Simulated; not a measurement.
Entries from a set of simulations; values are calculated unless marked as measured.

```json
{"subject": "Simulated STM of Mo(100)-(2x1)-C, hollow site", "lattice_ang": [[6.3, 0.0, 0.0], [0.0, 3.15, 0.0], [0.0, 0.0, 24.0351]], "atoms": [["Mo", 0.0, 0.0, 0.3536], ["Mo", 0.5, 0.0, 0.3536], ["Mo", 0.25, 0.5, 0.4192], ["Mo", 0.75, 0.5, 0.4192], ["Mo", 0.9938, 0.0, 0.4848], ["Mo", 0.5062, 0.0, 0.4848], ["Mo", 0.25, 0.5, 0.5453], ["Mo", 0.75, 0.5, 0.553], ["Mo", 0.0207, 0.0, 0.6171], ["Mo", 0.4793, 0.0, 0.6171], ["C", 0.25, 0.5, 0.6346]], "method": "plane-wave DFT, PBE, built-in PAW; Tersoff-Hamann images (and 1 further level or step)", "program": "unnamed code", "settings_of_one_run": "cutoff 420 eV, 10×20×1 k-mesh, Fermi-Dirac occupations, smearing width 0.05 eV, surface Mo(100)-(2x1)-C, hollow site, biases (-0.3, -1, -2, 0.3, 1, 2) V, heights (3.5) Å", "cost": "4 runs, 4.7 min in all on 4 threads of Arm Neoverse V2, shared host (the runs of this entry)", "notes": "The program’s warnings: xc potential rough in thin density. The in-plane cell was held at the value typed in, not relaxed. Spin-orbit coupling is left out, which matters for the bands of elements this heavy.", "results": {"work_function": "4.27 eV", "filled_states_sample_bias_minus_0p3_v_setpoint_the_mean_density_at_3p5_a": "corrugation 0.49 Å, highest 1.7 Å off the nearest upper atom (Mo)", "filled_states_sample_bias_minus_1_v_setpoint_the_mean_density_at_3p5_a": "corrugation 0.40 Å, highest 1.7 Å off the nearest upper atom (Mo)", "filled_states_sample_bias_minus_2_v_setpoint_the_mean_density_at_3p5_a": "corrugation 0.39 Å, highest 1.7 Å off the nearest upper atom (Mo)", "empty_states_sample_bias_plus_0p3_v_setpoint_the_mean_density_at_3p5_a": "corrugation 0.11 Å, highest over Mo", "empty_states_sample_bias_plus_1_v_setpoint_the_mean_density_at_3p5_a": "corrugation 0.19 Å, highest over Mo", "empty_states_sample_bias_plus_2_v_setpoint_the_mean_density_at_3p5_a": "corrugation 0.37 Å, highest over Mo"}}
```

[Logs are printed without paths, hosts, clocks, repeated set-up lines and the standing remarks that a program may print on its own settings, such as how far it seeks lower states.]

[Hosts, paths, dates, database ids (printed as entryN), source tags and the programs' standing remarks are cut or masked in the printed files.]
